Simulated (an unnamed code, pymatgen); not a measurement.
**What cell gives these lines?**

A single-phase powder gives the lines below with Cu Kα (mean) X-rays, λ = 1.54184 Å. It contains Mo and Cr.

The pattern is calculated, not measured: kinematic powder X-ray diffraction, neutral independent atoms without anomalous dispersion, Lorentz-polarisation factor of an unpolarised beam without monochromator (pymatgen; no thermal factor). Listed are lines of intensity 1 or more between 10° and 80°.

2θ in degrees (relative intensity): 26.426 (62), 43.833 (100), 51.912 (28), 63.722 (15), 70.230 (11)

Q: What are the crystal system, the lattice parameters and the possible space groups?

Take 1/d² = (2 sin θ/λ)² for each line. The values are whole multiples N of one number, 0.029302 Å⁻², so the metric is cubic with N = h² + k² + l².

```
2θ (°)  1/d² (Å⁻²)   N  hkl  a = d√N (Å)
26.426     0.08791   3  111       5.8418
43.833     0.23442   8  220       5.8418
51.912     0.32233  11  311       5.8418
63.722     0.46883  16  400       5.8418
70.230     0.55673  19  331       5.8419
```

Cell: a = 5.8419 Å; volume 199.4 Å³.

All indices obey h, k, l all odd or all even, so the lattice is face-centred (F). The space group sets no further condition on zones or rows. Absences alone leave F23, Fm-3, F432, F-43m and Fm-3m; intensities must choose among them. The listed lines don't settle it: they also obey conditions that the true group lacks (for one, 0kl: k+l=4n), since the lines that break them are weak, overlapped or out of range. Groups such as Fd-3, Fd-3m and F4_132, each with conditions of its own, can't be excluded from this list.

The lines alone don't give the cell's content. In the model, 4 formula units of Cr2Mo fill the cell, 16.6 Å³ a site, density 6.66 g/cm³.

The structure behind the pattern is Cr2Mo in Fm-3m (no. 225):

| site | atom | x | y | z |
| --- | --- | --- | --- | --- |
| 4a | Mo | 0 | 0 | 0 |
| 8c | Cr | 1/4 | 1/4 | 3/4 |

The structure is made up (other elements in a known structure type) and was relaxed with DFT (PBE) in that symmetry; it need not be stable.

Measured cost of the runs behind these results (Cr2Mo), all on 4 threads of Arm Neoverse V1, shared host:

| program | run | level | atoms | k-mesh | cutoff | wall time |
| --- | --- | --- | --- | --- | --- | --- |
| pymatgen | X-ray powder pattern | – | – | – | – | 1.4 s |
| unnamed code | cell relaxation | PBE, spin-polarised | 3 | 8×8×8 | 420 eV | 7.5 s |

[Logs are printed without paths, hosts, clocks, repeated set-up lines and the standing remarks that a program may print on its own settings, such as how far it seeks lower states.]

[A formula made up here can match a known compound.]
